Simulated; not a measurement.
# Changing one interface of CoSi2/GaP/CoSi2

What does a monolayer at the interface do to tunnelling in CoSi2/GaP/CoSi2? Both electrodes are CoSi2 fluorite(111) turned by 180 degrees (type B); the barrier is GaP zinc blende(111) (whole bilayers). In the first transport cell, after relaxation, the nearest pair of electrode and barrier is Si–P at 2.30 Å, along the normal, at the lower face and Si–Ga at 2.51 Å, along the normal, at the upper one. Added layers are forced onto the same net, whatever their own spacing. All share a net of side 3.843 Å, which strains the lower electrode by +1.4 % and the barrier by -1.4 %, against typed lattice constants near PBE's. The first steps treat the bulk electrodes alone.

Main program and level: unnamed code; PBE DFT, plane waves, PAW files, in the first sound run; inputs show where later runs differ.

Report form: the programs' logs are mostly left out.

### 1. The structure

The structure is trigonal, space group R-3m (No. 166). The conventional cell has a = 3.843 Å, b = 3.843 Å, c = 9.193 Å, α = 90.00°, β = 90.00°, γ = 120.00°. Si has 4 Co at 2.30 to 2.35 Å nearest. Nearest to Co lie 8 Si at 2.30 to 2.35 Å. Farther neighbours are not listed.

### 2. The strained electrode

The electrode is held to the junction's net and relaxed along the normal; its spacing is used for the ideal lead layers.

input.yaml

```yaml
crystal:
  lattice:
    - [3.843, 0.0, 0.0]
    - [-1.9215, 3.3281356267, 0.0]
    - [0.0, 0.0, 9.1930746015]
  atoms:
    - { symbol: Si, position: [0.0, 0.0, 0.0] }
    - { symbol: Co, position: [0.6666666667, 0.3333333333, 0.0833333333] }
    - { symbol: Si, position: [0.3333333333, 0.6666666667, 0.1666666667] }
    - { symbol: Si, position: [0.6666666667, 0.3333333333, 0.3333333333] }
    - { symbol: Co, position: [0.3333333333, 0.6666666667, 0.4166666667] }
    - { symbol: Si, position: [0.0, 0.0, 0.5] }
    - { symbol: Si, position: [0.3333333333, 0.6666666667, 0.6666666667] }
    - { symbol: Co, position: [0.0, 0.0, 0.75] }
    - { symbol: Si, position: [0.6666666667, 0.3333333333, 0.8333333333] }
kpoints:
  mp_grid: { grid: [12, 12, 3] }
scf:
  occupations: { method: fermi_dirac, width: 0.1 }
  max_iter: 150
hamiltonian:
  xc: pbe
relax:
  f_tol: 0.01
  max_steps: 40
  cell: { fix: [a, b, angles] }
```

The run is started by

```console
$ dft run input.yaml --threads 8 --pin off --max-ram 24576MiB --backend cpu --events-out ev --progress --plain --runs-dir out
```

Elapsed: 21 s, on 8 threads of Arm Neoverse N1, shared host; peak memory 0.73 GiB; 2.6 min of CPU time.

This run has no spin polarisation, although Co can carry a moment.

Step by step:

```tsv
step	energy less that of the first step (eV)	largest force component (eV/Å)	pressure (GPa)	volume (Å³)
1	0.0000	0.2404	-2.93	117.58
2	-0.0093	0.1486	-3.00	117.59
3	-0.0151	0.0016	-2.93	117.52
4	-0.0151	0.0001	-3.03	117.59
5	-0.0151	0.0002	-3.00	117.57
6*	-0.0151	0.0002	-3.00	117.57
```

Relaxation steps marked * repeat the geometry before them on a plane-wave basis chosen anew for their cell, so energy and pressure can jump there.

The run keeps the 36 symmetry operations that it works with, so distortions that break them were not tested.

```tsv
conventional cell, symmetrised	before	after	change
a (Å)	3.843	3.843	-0.0 %
b (Å)	3.843	3.843	-0.0 %
c (Å)	9.193	9.192	-0.0 %
volume (Å³/atom)	13.06	13.06	-0.0 %
```

The atoms that moved most (Å, as changes of fractional coordinates times the final cell):

```tsv
atom	dx	dy	dz	length
Si6	0.000	0.000	-0.021	0.021
Si1	0.000	0.000	0.021	0.021
Si4	0.000	0.000	0.021	0.021
Si3	0.000	0.000	-0.021	0.021
Si7	0.000	0.000	0.021	0.021
Si9	0.000	0.000	-0.021	0.021
```

This step gave:

- free energy: -19197.5552 eV
- Fermi energy: 12.55 eV
- pressure: -3.003 GPa

The relaxation ends with a largest force component of 1.7e-4 eV/Å.

### 3. Relaxation, 14 atoms

System of this step: CoSi2/GaP/CoSi2. The cell holds 14 atoms: 6 Si, 2 Co, 3 P and 3 Ga. Its edges and angles: a = 3.843 Å, b = 3.843 Å, c = 33.965 Å, α = 90.0°, β = 90.0°, γ = 120.0°. Vacuum lies along c.

The starting distances are typed guesses, too rough for a quantity that is exponential in distance. A short slab in vacuum serves: only the barrier and the layers next to it are taken over, and later cells can add or drop layers in the barrier's middle. The dipole correction removes the field that unlike faces would set up across the vacuum.

input.yaml

```yaml
crystal:
  lattice:
    - [3.843, 0.0, 0.0]
    - [-1.9215, 3.3281356267, 0.0]
    - [0.0, 0.0, 33.9647770691]
  atoms:
    - { symbol: Si, position: [0.66666667, 0.33333333, 0.2355381277] }
    - { symbol: Si, position: [0.0, 0.0, 0.2806489523] }
    - { symbol: Co, position: [0.66666667, 0.33333333, 0.3032043646] }
    - { symbol: Si, position: [0.33333333, 0.66666667, 0.3257597769] }
    - { symbol: P, position: [0.33333333, 0.66666667, 0.39141603] }
    - { symbol: Ga, position: [0.66666667, 0.33333333, 0.4150550967] }
    - { symbol: P, position: [0.66666667, 0.33333333, 0.4859722967] }
    - { symbol: Ga, position: [0.0, 0.0, 0.5096113634] }
    - { symbol: P, position: [0.0, 0.0, 0.5805285634] }
    - { symbol: Ga, position: [0.33333333, 0.66666667, 0.6041676301] }
    - { symbol: Si, position: [0.33333333, 0.66666667, 0.6742402231] }
    - { symbol: Co, position: [0.0, 0.0, 0.6967956354] }
    - { symbol: Si, position: [0.66666667, 0.33333333, 0.7193510477] }
    - { symbol: Si, position: [0.0, 0.0, 0.7644618723] }
kpoints:
  mp_grid: { grid: [8, 8, 1] }
scf:
  occupations: { method: fermi_dirac, width: 0.1 }
  max_iter: 150
hamiltonian:
  xc: pbe
efield:
  axis: 3
  dipole_correction: true
relax:
  f_tol: 0.04
  max_steps: 60
output:
  forces: true
```

The job ended after 28 s (8 threads; peak memory 1.5 GiB).

Step by step:

```tsv
step	energy less that of the first step (eV)	largest force component (eV/Å)
1	0.0000	1.2450
2	-0.1525	0.7187
3	-0.2115	0.1899
4	-0.2182	0.0946
5	-0.2189	0.0081
```

The run keeps the 6 symmetry operations that it works with, so distortions that break them were not tested.

The atoms that moved most (Å):

```tsv
atom	dx	dy	dz	length
Co3	0.000	0.000	-0.161	0.161
Si11	0.000	0.000	0.144	0.144
Si4	0.000	0.000	-0.057	0.057
Si1	0.000	0.000	-0.055	0.055
Si14	0.000	0.000	-0.054	0.054
Si2	0.000	0.000	0.046	0.046
Co12	0.000	0.000	0.035	0.035
Ga6	0.000	0.000	0.033	0.033
```

This step gave:

- free energy: -27683.9651 eV
- Fermi energy: 2.678 eV
- work function, upper face: 4.952 eV
- work function, lower face: 5.404 eV
- dipole moment: 0.03197 e·Å
- dipole field: 0.01332 V/Å

The largest force component on a free atom ends at 0.0081 eV/Å. The work functions of the outer faces are 5.40 and 4.95 eV.

### 4. T(E) of the junction, inserted clean, atomic planes in the barrier 6

This step: PBE DFT, plane waves, PAW files; ballistic transmission by layer matching between semi-infinite leads.

System of this step: CoSi2/GaP/CoSi2. The cell holds 58 atoms: 18 Co, 34 Si, 3 P and 3 Ga. Cell: a = 3.843 Å, b = 3.843 Å, c = 76.590 Å, α = 90.0°, β = 90.0°, γ = 120.0°. Regions: left electrode, 26 atoms (9 Co and 17 Si); barrier, 6 atoms (3 P and 3 Ga); right electrode, 26 atoms (17 Si and 9 Co). Vacuum lies along c.

The relaxed core is set between ideal electrode layers (this cell holds 6 atomic planes between the electrodes; where that differs from the relaxed slab, whole periods were copied in or cut out without a new relaxation), which the solver continues as semi-infinite leads. A wide energy window on a coarse mesh (12×12) shows where the Fermi level lies against the barrier's bands; the projected density of states shows how far the metals' states reach in.

input.yaml

```yaml
crystal:
  lattice:
    - [3.843, 0.0, 0.0]
    - [-1.9215, 3.3281356267, 0.0]
    - [0.0, 0.0, 76.5903105634]
  atoms:
    - { symbol: Co, position: [0.33333333, 0.66666667, 0.091395373] }
    - { symbol: Si, position: [0.0, 0.0, 0.1011214349] }
    - { symbol: Si, position: [0.33333333, 0.66666667, 0.1216755088] }
    - { symbol: Co, position: [0.0, 0.0, 0.1314015707] }
    - { symbol: Si, position: [0.66666667, 0.33333333, 0.1411276326] }
    - { symbol: Si, position: [0.0, 0.0, 0.1616817065] }
    - { symbol: Co, position: [0.66666667, 0.33333333, 0.1714077684] }
    - { symbol: Si, position: [0.33333333, 0.66666667, 0.1811338304] }
[... 46 atom lines left out ...]
    - { symbol: Co, position: [0.66666667, 0.33333333, 0.8685984293] }
    - { symbol: Si, position: [0.33333333, 0.66666667, 0.8783244912] }
    - { symbol: Si, position: [0.66666667, 0.33333333, 0.8988785651] }
    - { symbol: Co, position: [0.33333333, 0.66666667, 0.908604627] }
kpoints:
  mp_grid: { grid: [8, 8, 1] }
scf:
  occupations: { method: fermi_dirac, width: 0.1 }
  max_iter: 150
hamiltonian:
  xc: pbe
output:
  transmission:
    kmesh: [12, 12]
    e_range: [-2, 3]
    de: 0.1
    leads: [[11, 14], [44, 47]]
  dos: { projected: true, e_range: [-6, 5], de: 0.05 }
  write_potential: true
  write_density: true
  volumetric_format: npy
```

The job ended after 7.1 min (8 threads; peak memory 11 GiB; 52 min of CPU time).

Numbers from this step:

```
free energy                                         : -127525.5082 eV
Fermi energy                                        : 8.901 eV
level to which the leads are filled                 : 0 eV from the Fermi level
transmission at the Fermi level (a spin, zone mean) : 0.04233
channels of the lower lead                          : 1.271
channels of the upper lead                          : 1.271
potential step in the lower lead                    : 8.5 meV
potential step in the upper lead                    : 3 meV
```

One spin. Table of transmission, zone mean by energy, zero at the Fermi level:

```tsv
energy (eV)	transmission, zone mean
-2.00	0.381
-1.80	0.464
-1.50	0.342
-1.30	0.294
-1.00	0.130
-0.80	0.0562
-0.60	0.0592
-0.30	0.0630
-0.10	0.0485
0.00	0.0423
0.10	0.0446
0.40	0.0341
0.60	0.0294
0.90	0.0274
1.10	0.0366
1.30	0.0345
1.60	0.105
1.80	0.140
2.00	0.287
2.30	0.562
2.40	0.702
2.50	0.657
2.80	0.388
3.00	0.174
```

One spin. Table of open channels, zone mean by energy, zero at the Fermi level:

```tsv
energy (eV)	lower lead	upper lead
-2.00	1.55	1.55
-1.80	2.04	2.08
-1.70	1.75	1.75
-1.50	1.69	1.74
-1.30	1.49	1.49
-1.10	1.67	1.67
-1.00	1.63	1.63
-0.80	1.76	1.67
-0.60	1.94	1.94
-0.40	1.83	1.83
-0.30	1.62	1.62
-0.10	1.35	1.35
0.00	1.27	1.27
0.10	1.27	1.27
0.20	1.15	1.23
0.40	0.979	0.979
0.60	0.903	0.903
0.80	0.681	0.681
0.90	0.639	0.639
1.10	0.597	0.597
1.30	0.514	0.514
1.40	0.514	0.514
1.60	0.882	0.882
1.80	0.924	0.924
2.00	1.34	1.26
2.10	1.42	1.42
2.30	1.72	1.63
2.50	1.79	1.79
2.70	1.42	1.42
2.80	1.10	1.10
3.00	0.542	0.542
```

Transmission over k1 and k2. At 0.0000 eV from the Fermi level.

Ten even steps from '_' (0.000) to '@' (0.306):
```
__::________::__________
..______________..______
..____........____..____
..____..======..____..__
______..==++++==..______
__::__..==++@@++==..__::
________..==++++==..____
..__..____..======..____
..____..____........____
..______..______________
____________::________::
____......______......__
```
Columns: k1 (b1) from -0.5 to 0.417; rows upwards: k2 (b2) from -0.5 to 0.417.

Open channels of the lower lead over k1 and k2. At 0.0000 eV from the Fermi level.

Ten even steps from '_' (0.00) to '@' (3.00):
```
__------------__________
----****--****----______
----************----____
------**@@@@@@**------__
__--****@@@@@@@@****--__
__--****@@@@@@@@@@****--
____--****@@@@@@@@****--
--__------**@@@@@@**----
--____----************--
--______----****--****--
____________------------
____------______------__
```
Columns: k1 (b1) from -0.5 to 0.417; rows upwards: k2 (b2) from -0.5 to 0.417.

Projected DOS an atom over height of the atomic layer and energy from the Fermi level. Layers: Co Si Si Co Si Si Co Si Si Co Si Si Co Si Si Co Si Si Co Si Si Co Si Si Co Si P Ga P Ga P Ga Si Co Si Si Co Si Si Co Si Si Co Si Si Co Si Si Co Si Si Co Si Si Co Si Si Co; projections on atoms miss part of the total, and the computed bands can run out at the top of the range; a column is the mean of 4 neighbouring layers, the last of those left over.

Ten even steps from '_' (0.07 states/eV) to '@' (2.91 states/eV), each cell a mean:
```
______________________________
__....__..........__....__..__
__..........................__
....________....________......
....________....__________....
............::..............::
..........________..__........
..__________________________..
____________________________..
..______________..__________::
--............__............++
**::::--::..::__::--::::--..@@
**::::++::::==..==++::::++--##
++====%%====--..--%%====##----
::....--::....::::--....--..::
::....::....::::..::....::..--
::....::..::::::..::....::....
::----------....::----------..
..............__............__
__..........____............__
______________________________
______________________________
```
Columns: height of the atomic layer (Å) from 8.53 to 69.2 (not evenly spaced); rows upwards: energy from the Fermi level (eV) from -6 to 5.

At the Fermi level the transmission is 0.042, as a zone mean for one spin on this coarse mesh. At the Fermi level the layers of this cell's barrier hold from 0.039 to 0.16 states an eV and atom. In the worse lead the potential repeats within 8.5 meV, which the program lets pass.

### 5. Conductance, inserted clean, atomic planes in the barrier 6

The conductance needs T(E) within ten thermal energies of the Fermi level, on steps under 1.5 kT, and a finer mesh (24×24), since the current can rest on few wavevectors.

input.yaml: that of step 4 with these lines changed.

```diff
@@ -73,9 +73,5 @@
   transmission:
-    kmesh: [12, 12]
-    e_range: [-2, 3]
-    de: 0.1
+    kmesh: [24, 24]
+    e_range: [-0.26, 0.27]
+    de: 0.0375
     leads: [[11, 14], [44, 47]]
-  dos: { projected: true, e_range: [-6, 5], de: 0.05 }
-  write_potential: true
-  write_density: true
-  volumetric_format: npy
```

Wall time 7 min (8 threads); peak memory 10 GiB; 50 min of CPU time.

Numbers from this step:

```
transmission at the Fermi level (a spin, zone mean) : 0.04581
channels of the lower lead                          : 1.370
channels of the upper lead                          : 1.370
ballistic conductance of the lower lead             : 8.04e14 S/m²
ballistic conductance of the upper lead             : 8.08e14 S/m²
junction conductance                                : 2.78e13 S/m²
error estimates by source, in the log's order       : 0.2, 0.2, 10.1, 2.9, 0.9 %
resistance-area product beyond the leads            : 0.03472 Ω um²
```

One spin. The transmission, zone mean by energy, zero at the Fermi level:

```tsv
energy (eV)	transmission, zone mean
-0.260	0.0579
-0.223	0.0580
-0.185	0.0543
-0.147	0.0539
-0.110	0.0515
-0.072	0.0474
-0.035	0.0463
0.003	0.0458
0.040	0.0452
0.077	0.0435
0.115	0.0431
0.152	0.0432
0.190	0.0449
0.228	0.0451
0.265	0.0412
```

One spin. Open channels, zone mean against energy, zero at the Fermi level:

```tsv
energy (eV)	lower lead	upper lead
-0.260	1.60	1.62
-0.223	1.55	1.57
-0.185	1.45	1.47
-0.147	1.45	1.45
-0.110	1.42	1.42
-0.072	1.35	1.39
-0.035	1.35	1.35
0.003	1.37	1.37
0.040	1.26	1.26
0.077	1.23	1.23
0.115	1.21	1.21
0.152	1.20	1.20
0.190	1.20	1.20
0.228	1.18	1.17
0.265	1.12	1.12
```

Transmission over k1 and k2. At 0.0025 eV from the Fermi level.

Ten even steps from '0' (0.000) to '9' (0.306):
```
002210000122000000000000
022100000001220000000000
221011000011012200000000
110100000000010110000000
100101101101101001000000
100001111111110000100000
100000175445710000010000
100001154444451100001000
210001144444444110001200
020100144456544410010200
021101154468864451101120
002001174458985447110020
002110115446886445110112
000201001444565444100102
200210001144444444110001
100010000115444445110000
100001000001754457100000
100000100001111111110000
100000010010110110110100
100000001101000000000101
200000000221011000011012
000000000002210000000122
000000000000022100001220
000211111200000211111200
```
Columns: k1 (b1) from -0.5 to 0.458; rows upwards: k2 (b2) from -0.5 to 0.458.

G = 2.8e13 S/m² (1/G = 0.0360 Ω µm²). The largest error estimate is 10 %, from the mesh across the current. In the worse lead the potential repeats within 8.5 meV, which the program lets pass. By hand, Landauer's formula with T at one energy: G = (e²/h) ΣT / A = 3.874e-5 S × 0.0916 / 12.79 Å² = 2.8e13 S/m², with T summed over both spins. The printed value averages T over the Fermi window and is 1.0 times this.

### 6. Relaxing the interfaces, 15 atoms, inserted 1 monolayer of Zn at the left face

This step: PBE DFT, plane waves, PAW files.

System of this step: CoSi2/1 monolayer of Zn/GaP/CoSi2. The cell holds 15 atoms: 6 Si, 2 Co, 1 Zn, 3 P and 3 Ga. Its edges and angles: a = 3.843 Å, b = 3.843 Å, c = 35.175 Å, α = 90.0°, β = 90.0°, γ = 120.0°. Vacuum lies along c.

The new interface needs a relaxation of its own, since bond lengths at the faces set the dipole and the overlap. A short slab in vacuum serves: only the barrier and the layers next to it are taken over, and later cells can add or drop layers in the barrier's middle. The dipole correction removes the field that unlike faces would set up across the vacuum.

input.yaml

```yaml
crystal:
  lattice:
    - [3.843, 0.0, 0.0]
    - [-1.9215, 3.3281356267, 0.0]
    - [0.0, 0.0, 35.1747770691]
  atoms:
    - { symbol: Si, position: [0.66666667, 0.33333333, 0.2274356987] }
    - { symbol: Si, position: [0.0, 0.0, 0.2709947267] }
    - { symbol: Co, position: [0.66666667, 0.33333333, 0.2927742408] }
    - { symbol: Si, position: [0.33333333, 0.66666667, 0.3145537548] }
    - { symbol: Zn, position: [0.66666667, 0.33333333, 0.3458261634] }
    - { symbol: P, position: [0.66666667, 0.33333333, 0.4123511052] }
    - { symbol: Ga, position: [0.0, 0.0, 0.4351769963] }
    - { symbol: P, position: [0.0, 0.0, 0.5036546695] }
    - { symbol: Ga, position: [0.33333333, 0.66666667, 0.5264805606] }
    - { symbol: P, position: [0.33333333, 0.66666667, 0.5949582338] }
    - { symbol: Ga, position: [0.66666667, 0.33333333, 0.6177841249] }
    - { symbol: Si, position: [0.66666667, 0.33333333, 0.6854462452] }
    - { symbol: Co, position: [0.33333333, 0.66666667, 0.7072257592] }
    - { symbol: Si, position: [0.0, 0.0, 0.7290052733] }
    - { symbol: Si, position: [0.33333333, 0.66666667, 0.7725643013] }
kpoints:
  mp_grid: { grid: [8, 8, 1] }
scf:
  occupations: { method: fermi_dirac, width: 0.1 }
  max_iter: 150
hamiltonian:
  xc: pbe
efield:
  axis: 3
  dipole_correction: true
relax:
  f_tol: 0.04
  max_steps: 60
output:
  forces: true
```

The job ended after 42 s (8 threads; peak memory 1.7 GiB; 5.4 min of CPU time).

Step by step:

```tsv
step	energy less that of the first step (eV)	largest force component (eV/Å)
1	0.0000	10.6193
2	-1.7068	2.9589
3	-2.0004	0.5675
4	-2.0627	0.1905
5	-2.0697	0.0702
6	-2.0707	0.0063
```

The run keeps the 6 symmetry operations that it works with, so distortions that break them were not tested.

The atoms that moved most (Å):

```tsv
atom	dx	dy	dz	length
Si2	0.000	0.000	-0.484	0.484
Si4	0.000	0.000	-0.384	0.384
Co3	0.000	0.000	-0.300	0.300
Si1	0.000	0.000	-0.293	0.293
Si12	0.000	0.000	0.249	0.249
Zn5	0.000	0.000	0.177	0.177
Co13	0.000	0.000	0.141	0.141
Ga7	0.000	0.000	0.138	0.138
```

Numbers from this step:

* free energy: -31003.4210 eV
* Fermi energy: 3.029 eV
* work function, upper face: 4.954 eV
* work function, lower face: 5.144 eV
* dipole moment: 0.01343 e·Å
* dipole field: 0.005401 V/Å

The largest force component on a free atom ends at 0.0063 eV/Å. The work functions of the outer faces are 5.14 and 4.95 eV.

(Continued in part 2 of 3.)

[Logs are printed without paths, hosts, clocks, repeated set-up lines and the standing remarks that a program may print on its own settings, such as how far it seeks lower states.]

[Hosts, paths, dates, database ids (printed as entryN), source tags and the programs' standing remarks are cut or masked in the printed files.]
